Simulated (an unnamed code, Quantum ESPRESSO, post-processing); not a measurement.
Records of electronic-structure calculations.

### Ballistic transmission: Sn chain with one bond drawn out by 2.0 Å

The cell holds 10 atoms: 10 Sn. Cell: a = 7.500 Å, b = 7.500 Å, c = 29.500 Å, α = 90.0°, β = 90.0°, γ = 90.0°. Regions: left lead, 5 atoms (5 Sn); right lead, 5 atoms (5 Sn). Vacuum lies along a and b. The structure is stacked along c, and the current runs across the ab planes.

```
Sn
1.0
     7.50000    0.00000    0.00000
     0.00000    7.50000    0.00000
     0.00000    0.00000   29.50000
Sn
10
Direct
  0.50000 0.50000 0.00000
  0.50000 0.50000 0.09322
  0.50000 0.50000 0.18644
  0.50000 0.50000 0.27966
  0.50000 0.50000 0.37288
  0.50000 0.50000 0.53390
  0.50000 0.50000 0.62712
  0.50000 0.50000 0.72034
  0.50000 0.50000 0.81356
  0.50000 0.50000 0.90678
```

| Property | Result |
| --- | --- |
| method | plane-wave DFT, PBE, GBRV ultrasoft pseudopotentials (and 3 further levels or steps) |
| program | Quantum ESPRESSO 7.5, the unnamed code and post-processing |
| settings of one run | cutoff 34 Ry, smearing, Marzari-Vanderbilt smearing, smearing width 0.01 Ry, SCF threshold 1.00e-7 Ry, gbrv-pbe-1.5 potentials, 1×1×3 k-mesh, mpi ranks 4, pools 1, omp threads 1 |
| notes | unnamed code finds a step of 27 meV across the lead’s period inside the junction cell: the lead is too short to be bulk-like, which bears on both codes. The geometry is as built, not relaxed, and the leads are short. |
| conductance from T at the Fermi level, a cell (G₀ = 2e²/h) | 0.251 G₀ |
| lead channels per spin | 3.00 |
| the same conductance by the unnamed code | 0.250 G₀ |

The junction conducts 0.251 G₀ a cell at the Fermi level (PBE, GBRV ultrasoft). At the Fermi level the junction passes 8.4 % of what the leads offer.

Wall times in the study that this comes from, which may hold more runs than are used here (PBE, Sn, 10 atoms), on shared hosts:

| program | run | k-mesh | cutoff | hardware | wall time |
| --- | --- | --- | --- | --- | --- |
| unnamed code | SCF and transmission | 1×1×4 | 420 eV | 4 threads of Arm Neoverse V1 | 34 s |

Each time is that of one step. Some steps read the files of earlier runs, which need not all be listed here.

[Logs are printed without paths, hosts, clocks, repeated set-up lines and the standing remarks that a program may print on its own settings, such as how far it seeks lower states.]

[Hosts, paths, dates, database ids (printed as entryN), source tags and the programs' standing remarks are cut or masked in the printed files.]

[Maps of the electrostatic potential energy from the unnamed code leave out the sawtooth potential of an applied field or a dipole correction, so their vacuum need not be flat; planar profiles and work functions include it.]
